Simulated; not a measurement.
# The stack of 1T-ZrS2 under 1T-CaCl2, shifted by a third of the diagonal between two gates

How do the bands of the stack of 1T-ZrS2 under 1T-CaCl2, shifted by a third of the diagonal follow a displacement field between two gates?

Calculated with an electronic-structure code; plane-wave DFT, PBEsol-D3(BJ), built-in PAW.

This is a report of a sequence of runs, with most program output left out.

### 1. Starting point

The cell holds 6 atoms: 2 S, 1 Zr, 2 Cl and 1 Ca. Cell: a = 3.721 Å, b = 3.721 Å, c = 49.848 Å, α = 90.0°, β = 90.0°, γ = 120.0°. Regions: layer 1: 1T-ZrS2, 3 atoms (2 S and 1 Zr); layer 2: 1T-CaCl2, 3 atoms (2 Cl and 1 Ca). Vacuum lies along c.

### 2. Relaxation

The starting cell is a guess, so the in-plane lattice and the atoms are relaxed first, with the slab cut off from its images along the normal.

Input file input.yaml:

```yaml
crystal:
  lattice:
    - [3.721226, 0.0, 0.0]
    - [-1.860613, 3.2226762492, 0.0]
    - [0.0, 0.0, 49.8481182938]
  atoms:
    - { symbol: S, position: [0.6666666667, 0.3333333333, 0.4052309433] }
    - { symbol: Zr, position: [0.0, 0.0, 0.4368349862] }
    - { symbol: S, position: [0.3333333333, 0.6666666667, 0.468439029] }
    - { symbol: Cl, position: [0.0, 0.0, 0.5296248893] }
    - { symbol: Ca, position: [0.3333333333, 0.6666666667, 0.5621969729] }
    - { symbol: Cl, position: [0.6666666667, 0.3333333333, 0.5947690567] }
  periodic: [true, true, false]
kpoints:
  mp_grid: { grid: [12, 12, 1] }
hamiltonian:
  xc: pbesol
  dispersion: d3bj
scf:
  occupations: { method: fermi_dirac, width: 0.05 }
  convergence: { dr2_threshold: 1.0e-09 }
relax:
  f_tol: 0.004
  max_steps: 90
  cell: {}
output:
  write_potential: true
  write_density: true
  volumetric_format: npy
```

Run with:

```sh
> dft run input.yaml --threads 4 --pin off --max-ram 6144MiB --backend cpu --events-out ev --progress --plain --runs-dir out
```

Run time: 58 s. Hardware: 4 threads of Intel Xeon Platinum 8488C (Sapphire Rapids), shared host; peak memory 1.1 GiB.

Step by step:

```csv
step,energy less that of the first step (eV),largest force component (eV/Å),volume (Å³)
1,0.0000,1.7005,597.79
2,-0.3161,0.3067,593.87
3,-0.3525,0.0495,596.76
4,-0.3503,0.0938,597.88
5,-0.3550,0.0218,599.17
6,-0.3551,0.0044,599.54
7,-0.3551,0.0003,599.54
8*,-0.3551,0.0003,599.54
```

Relaxation steps marked * repeat the geometry before them on a plane-wave basis chosen anew for their cell, so energy and pressure can jump there. Relaxation step 4 was tried and not accepted.

The run keeps the 6 symmetry operations that it works with, so distortions that break them were not tested.

```
cell as run  before  after  change
      a (Å)   3.721  3.727  +0.1 %
      b (Å)   3.721  3.727  +0.1 %
```

The atoms that moved most (Å, along periodic axes as changes of fractional coordinates times the final cell, across vacuum about the mean position):

```csv
atom,dx,dy,dz,length
S1,0.000,0.000,0.404,0.404
Cl6,0.000,0.000,-0.299,0.299
Ca5,0.000,0.000,-0.228,0.228
Zr2,0.000,0.000,0.226,0.226
Cl4,0.000,0.000,-0.147,0.147
S3,0.000,0.000,0.044,0.044
```

Final coordinates:

```xyz
6
Lattice="3.7267 0.0000 0.0000 -1.8633 3.2274 0.0000 0.0000 0.0000 49.8481" Properties=species:S:1:pos:R:3
S     1.8633    1.0758   20.6039
Zr    0.0000    0.0000   22.0015
S     0.0000    2.1516   23.3947
Cl    0.0000    0.0000   26.2541
Ca    0.0000    2.1516   27.7963
Cl    1.8633    1.0758   29.3492
```

The lattice constant a goes from 3.721 to 3.727 Å.

### 3. Gated layer, displacement field 0, start network

The slab is cut off from its images along the normal. Two sheets of opposite charge stand for the gates, so the stack stays neutral in a displacement field; barriers ahead of the sheets keep electrons from leaking to them. The uncharged case sets the zero.

The cell differs from the one that the last finished run ended in (c 49.848 → 48.145 Å).

Input file input.yaml:

```yaml
crystal:
  lattice:
    - [3.7266698523, 0.0, 0.0]
    - [-1.8633349261, 3.2273907636, 0.0]
    - [0.0, 0.0, 48.1452260034]
  atoms:
    - { symbol: S, position: [0.6666666667, 0.3333333333, 0.4091786795] }
    - { symbol: Zr, position: [0.0, 0.0, 0.4382068166] }
    - { symbol: S, position: [0.3333333333, 0.6666666667, 0.4671443071] }
    - { symbol: Cl, position: [0.0, 0.0, 0.5265345666] }
    - { symbol: Ca, position: [0.3333333333, 0.6666666667, 0.5585674753] }
    - { symbol: Cl, position: [0.6666666667, 0.3333333333, 0.5908213205] }
  periodic: [true, true, false]
  symmetry: { detect: true }
kpoints:
  mp_grid: { grid: [24, 24, 1] }
  band_path:
    path: [[0, 0, 0], [0.5, 0, 0], [0.33333333, 0.33333333, 0], [0, 0, 0]]
    npoints: 16
hamiltonian:
  xc: pbesol
  dispersion: d3bj
scf:
  occupations: { method: fermi_dirac, width: 0.05 }
  convergence: { dr2_threshold: 1.0e-10 }
output:
  forces: true
  eigenvalues: true
  dos: { projected: true, e_range: [-3, 3], de: 0.01 }
  write_potential: true
  write_density: true
  volumetric_format: npy
  elf: true
external_charges:
  - { charge: 0, barrier: 10, axis: 3, height: 32.945, sigma: 0.25 }
  - { charge: 0, barrier: 10, axis: 3, height: 15.2, sigma: 0.25 }
```

Run time: 37 s. Hardware: 4 threads; peak memory 1.5 GiB.

This step gave:

```
gap along the path                                                                  : 1.346 eV
smallest direct gap along the path                                                  : 1.658 eV
gap, the smaller of path and mesh                                                   : 1.346 eV
potential beyond the upper barrier and gate, less the barrier, from the Fermi level : 5.852 eV
```

Running mean over a fixed 2.5 Å (it still follows the layers) of the planar mean; beyond a gate it holds the 10 eV model barrier. The electron's electrostatic potential energy less the Fermi level by z:

z (Å), electron's electrostatic potential energy less the Fermi level (eV) and a bar from the least value:
```
        4       15.9 ##############################
        6       15.9 ##############################
        8       15.9 ##############################
       10       15.9 ##############################
       12       15.9 ##############################
       14       15.4 #############################
       16        7.8 ###################
       18        4.7 ###############
       20       -5.8 ##
       22       -7.0 
       24        1.7 ###########
       26       -5.3 ##
       28       -4.3 ###
       30        4.4 ###############
       32        7.2 ###################
       34       14.9 #############################
       36       15.9 ##############################
       38       15.9 ##############################
       40       15.9 ##############################
       42       15.9 ##############################
       44       15.9 ##############################
```

The density of states has structure finer than the step of the table below, so its rows give means over 0.2 eV, whole bins alone (the curve runs from -3 to 2.68 eV). Peaks (eV: height): -2.97: 14.7, -2.88: 15.3, -2.67: 8.41, -2.52: 17.6, -2.29: 6.89, -1.62: 8.54, 2.61: 9.02.

The density of states by energy, zero at the Fermi level of the run, which the smearing sets inside the gap; means over each step:

```csv
energy (eV),density of states (states/eV a cell)
-2.8,8.07
-2.6,6.85
-2.4,6.49
-2.2,2.83
-2.0,1.71
-1.8,2.85
-1.6,4.72
-1.4,2.22
-1.2,1.84
-1.0,1.88
-0.8,2.53
-0.6,0.0454
-0.4,0
-0.2,0
0.0,0
0.2,0
0.4,0
0.6,0.0202
0.8,1.46
1.0,2.22
1.2,2.91
1.4,2.62
1.6,2.00
1.8,0.791
2.0,1.15
2.2,2.04
2.4,3.46
```

Projected DOS per atom over height of the atomic layer and energy from the Fermi level. Layers: S Zr S Cl Ca Cl from below.

Values in states/eV, 22 rows by 6 columns, each cell a mean:
```
0.39 4.40 0.37 0.00 0.00 0.00
0.31 1.94 0.31 0.00 0.00 0.00
0.17 0.93 0.16 0.00 0.00 0.00
0.09 0.57 0.09 0.00 0.00 0.00
0.20 2.04 0.19 0.00 0.00 0.00
0.24 2.09 0.24 0.00 0.00 0.00
0.23 1.87 0.22 0.00 0.00 0.00
0.12 0.75 0.11 0.00 0.00 0.00
0.00 0.00 0.00 0.00 0.00 0.00
0.00 0.00 0.00 0.00 0.00 0.00
0.00 0.00 0.00 0.00 0.00 0.00
0.00 0.00 0.00 0.00 0.00 0.00
0.01 0.00 0.01 0.00 0.00 0.00
1.06 0.04 1.04 0.04 0.00 0.00
0.86 0.10 0.86 0.03 0.00 0.00
0.88 0.19 0.88 0.02 0.00 0.00
1.88 0.36 1.86 0.05 0.00 0.01
1.07 0.31 1.09 0.05 0.00 0.01
0.61 0.30 0.73 0.07 0.00 0.02
1.47 0.88 1.84 0.74 0.01 0.44
1.20 0.79 1.20 1.75 0.02 1.64
1.77 0.99 0.88 2.38 0.05 3.09
```
Columns: height of the atomic layer (Å) from 19.7 to 28.4 (not evenly spaced); rows upwards: energy from the Fermi level (eV) from -2.98 to 2.67.

The electronic bands at the labelled points (eV, zero at the Fermi level of the run, which the smearing sets inside the gap):

```
  point  band 21  band 22  band 23  band 24  band 25  band 26  band 27  band 28
      Γ    -2.37    -1.13    -0.65    -0.65     1.01     1.01     2.14     4.06
halfway    -2.67    -2.51    -1.51    -0.88     0.97     2.17     2.68     3.32
      M    -2.87    -2.54    -1.63    -1.62     0.69     2.61     2.76     2.80
halfway    -2.71    -2.52    -2.27    -1.70     1.27     2.60     2.60     3.31
      K    -3.24    -2.28    -2.22    -1.97     1.59     2.56     2.57     4.38
halfway    -2.81    -2.43    -2.08    -0.93     1.50     1.83     2.84     3.66
      Γ    -2.37    -1.13    -0.65    -0.65     1.01     1.01     2.14     4.06
```

ELF in the ca plane at fractional y = 0.000, with atoms of Zr and Cl within 0.2 Å of it. It is the smooth field of the valence electrons, not physical close to the nuclei.

Ten even steps from '0' (0.00) to '9' (0.88), each cell a mean:
```
00000058568300002898679851000000000000000000
00122126886122101699999620012110000000000000
02356532322366410278986200035653100000000000
14678863114788730024541000158876310000000000
25788875236888751000000011158987420000000000
24688874225888740001210011158986410000000000
13567742112577520147773100147764200000000000
01234324663234200489998410023321000000000000
00011148888211001799899840000000000000000000
00000068248400003898369851000000000000000000
```
Columns run along c (16.0 Å, from fractional 0.38 to 0.71 of the cell), rows up along a (3.7 Å). Atoms in or near the plane, at fractional coordinates: Zr at (0.44, 0.00), Cl at (0.53, 0.00).

Valence density in the ca plane at fractional y = 0.000, with atoms of Zr and Cl within 0.2 Å of it. It is the smooth field of the valence electrons, not physical close to the nuclei.

Values in e/Å³, 6 rows by 16 columns, each cell a mean:
```
0.0 0.0 0.0 0.1 0.9 3.3 0.5 0.0 0.3 1.4 0.9 0.1 0.0 0.0 0.0 0.0
0.0 0.0 0.0 0.1 0.3 0.6 0.3 0.1 0.1 0.5 0.3 0.1 0.1 0.1 0.0 0.0
0.0 0.0 0.0 0.2 0.3 0.2 0.3 0.2 0.0 0.1 0.1 0.2 0.3 0.2 0.0 0.0
0.0 0.0 0.0 0.2 0.3 0.2 0.3 0.2 0.0 0.1 0.1 0.2 0.3 0.1 0.0 0.0
0.0 0.0 0.0 0.1 0.4 1.3 0.3 0.1 0.1 0.9 0.4 0.1 0.1 0.0 0.0 0.0
0.0 0.0 0.0 0.0 1.2 3.7 0.6 0.0 0.4 1.2 1.0 0.1 0.0 0.0 0.0 0.0
```
Columns run along c (16.0 Å, from fractional 0.33 to 0.66 of the cell), rows up along a (3.7 Å). Atoms in or near the plane, at fractional coordinates: Zr at (0.44, 0.00), Cl at (0.53, 0.00).

Electrostatic potential energy in the ca plane at fractional y = 0.000, with atoms of Zr and Cl within 0.2 Å of it. With pseudopotentials it is smooth inside the atoms' cores, unlike the true potential.

Values in eV, 6 rows by 16 columns, each cell a mean:
```
 10  10   9   1   0   0  -1 -10 -49 -36  -4  -1 -29 -37  -5  -3
 10  10   9   1   0   0  -1  -5 -18 -13  -3  -1  -5  -8  -7  -4
 10  10   9   1   0   0  -2  -6  -5  -5  -5  -1  -1  -5 -10  -7
 10  10   9   1   0   0  -2  -5  -7  -6  -4  -1  -1  -5  -9  -6
 10  10   9   1   0   0  -1  -6 -28 -19  -3  -1 -11 -15  -6  -4
 10  10   9   1   0   0  -1 -11 -53 -40  -5  -1 -35 -43  -5  -3
```
Columns run along c (16.0 Å, from fractional 0.26 to 0.59 of the cell; values clipped at the 3rd and 97th percentile), rows up along a (3.7 Å). Atoms in or near the plane, at fractional coordinates: Zr at (0.44, 0.00), Cl at (0.53, 0.00).

The gap, the smaller of path and mesh, is 1.346 eV.

### 4. Gated layer, displacement field 0.905 V/nm

input.yaml: that of step 3 with these lines changed.

```diff
@@ -28,3 +28,2 @@
   eigenvalues: true
-  dos: { projected: true, e_range: [-3, 3], de: 0.01 }
   write_potential: true
@@ -32,5 +31,6 @@
   volumetric_format: npy
-  elf: true
 external_charges:
   - { charge: 0, barrier: 10, axis: 3, height: 32.945, sigma: 0.25 }
+  - { charge: -0.006014, axis: 3, height: 34.445, sigma: 0.5 }
   - { charge: 0, barrier: 10, axis: 3, height: 15.2, sigma: 0.25 }
+  - { charge: 0.006014, axis: 3, height: 13.7, sigma: 0.5 }
```

Run time: 39 s. Hardware: 4 threads; peak memory 1.4 GiB.

Numbers from this step:

```yaml
gap_along_the_path: 1.347 eV
gap_the_smaller_of_path_and_mesh: 1.347 eV
potential_beyond_the_upper_barrier_and_gate_less_the_barrier_from_the_fermi_level: 6.490 eV
```

The electronic bands at the labelled points (eV, zero at the Fermi level of the run, which the smearing sets inside the gap):

```csv
point,band 21,band 22,band 23,band 24,band 25,band 26,band 27,band 28
Γ,-2.23,-1.13,-0.65,-0.65,1.01,1.01,2.14,4.20
halfway,-2.53,-2.44,-1.51,-0.88,0.97,2.17,2.68,3.46
M,-2.73,-2.52,-1.63,-1.62,0.69,2.61,2.80,2.90
halfway,-2.71,-2.50,-2.27,-1.69,1.27,2.60,2.60,3.45
K,-3.08,-2.29,-2.20,-1.96,1.59,2.56,2.56,4.48
halfway,-2.69,-2.39,-2.07,-0.93,1.50,1.83,2.84,3.79
Γ,-2.23,-1.13,-0.65,-0.65,1.01,1.01,2.14,4.20
```

Force by atom:

```
atom  x (eV/Å)  y (eV/Å)  z (eV/Å)    size
  S1    0.0000    0.0000   -0.0188  0.0188
 Zr2    0.0000    0.0000    0.0378  0.0378
  S3    0.0000    0.0000   -0.0178  0.0178
 Cl4    0.0000    0.0000   -0.0274  0.0274
 Ca5    0.0000    0.0000    0.0524  0.0524
 Cl6    0.0000    0.0000   -0.0260  0.0260
```

The gap, the smaller of path and mesh, is 1.347 eV.

### 5. Gated layer, displacement field 1.81 V/nm

input.yaml: that of step 4 with these lines changed.

```diff
@@ -33,4 +33,4 @@
   - { charge: 0, barrier: 10, axis: 3, height: 32.945, sigma: 0.25 }
-  - { charge: -0.006014, axis: 3, height: 34.445, sigma: 0.5 }
+  - { charge: -0.012027, axis: 3, height: 34.445, sigma: 0.5 }
   - { charge: 0, barrier: 10, axis: 3, height: 15.2, sigma: 0.25 }
-  - { charge: 0.006014, axis: 3, height: 13.7, sigma: 0.5 }
+  - { charge: 0.012027, axis: 3, height: 13.7, sigma: 0.5 }
```

Elapsed: 38 s, on 4 threads; peak memory 1.4 GiB.

Electronic bands along the path, in eV, zero at the Fermi level of the run, which the smearing sets inside the gap:

```
  point  band 21  band 22  band 23  band 24  band 25  band 26  band 27  band 28
      Γ    -2.08    -1.12    -0.65    -0.65     1.01     1.01     2.14     4.34
halfway    -2.38    -2.34    -1.51    -0.88     0.97     2.17     2.68     3.59
      M    -2.58    -2.50    -1.63    -1.62     0.69     2.61     2.80     3.03
halfway    -2.72    -2.47    -2.26    -1.69     1.27     2.60     2.60     3.58
      K    -2.91    -2.30    -2.18    -1.96     1.59     2.56     2.56     4.55
halfway    -2.57    -2.34    -2.06    -0.93     1.50     1.83     2.84     3.91
      Γ    -2.08    -1.12    -0.65    -0.65     1.01     1.01     2.14     4.34
```

The gap, the smaller of path and mesh, is 1.348 eV.

### 6. Gated layer, displacement field 2.71 V/nm

input.yaml: that of step 5 with these lines changed.

```diff
@@ -33,4 +33,4 @@
   - { charge: 0, barrier: 10, axis: 3, height: 32.945, sigma: 0.25 }
-  - { charge: -0.012027, axis: 3, height: 34.445, sigma: 0.5 }
+  - { charge: -0.018041, axis: 3, height: 34.445, sigma: 0.5 }
   - { charge: 0, barrier: 10, axis: 3, height: 15.2, sigma: 0.25 }
-  - { charge: 0.012027, axis: 3, height: 13.7, sigma: 0.5 }
+  - { charge: 0.018041, axis: 3, height: 13.7, sigma: 0.5 }
```

Run time: 39 s. Hardware: 4 threads; peak memory 1.4 GiB.

The gap, the smaller of path and mesh, is 1.349 eV.

### 7. Gated layer, displacement field 3.62 V/nm

input.yaml: that of step 6 with these lines changed.

```diff
@@ -28,2 +28,3 @@
   eigenvalues: true
+  dos: { projected: true, e_range: [-3, 3], de: 0.01 }
   write_potential: true
@@ -31,6 +32,7 @@
   volumetric_format: npy
+  elf: true
 external_charges:
   - { charge: 0, barrier: 10, axis: 3, height: 32.945, sigma: 0.25 }
-  - { charge: -0.018041, axis: 3, height: 34.445, sigma: 0.5 }
+  - { charge: -0.024055, axis: 3, height: 34.445, sigma: 0.5 }
   - { charge: 0, barrier: 10, axis: 3, height: 15.2, sigma: 0.25 }
-  - { charge: 0.018041, axis: 3, height: 13.7, sigma: 0.5 }
+  - { charge: 0.024055, axis: 3, height: 13.7, sigma: 0.5 }
```

It took 40 s on 4 threads; peak memory 1.4 GiB; 2.6 min of CPU time.

The gap, the smaller of path and mesh, is 1.349 eV.

[end of part 1 of 2]

[Logs are printed without paths, hosts, clocks, repeated set-up lines and the standing remarks that a program may print on its own settings, such as how far it seeks lower states.]

[Hosts, paths, dates, database ids (printed as entryN), source tags and the programs' standing remarks are cut or masked in the printed files.]

[Maps of the electrostatic potential energy from the program leave out the sawtooth potential of an applied field or a dipole correction, so their vacuum need not be flat; planar profiles and work functions include it.]
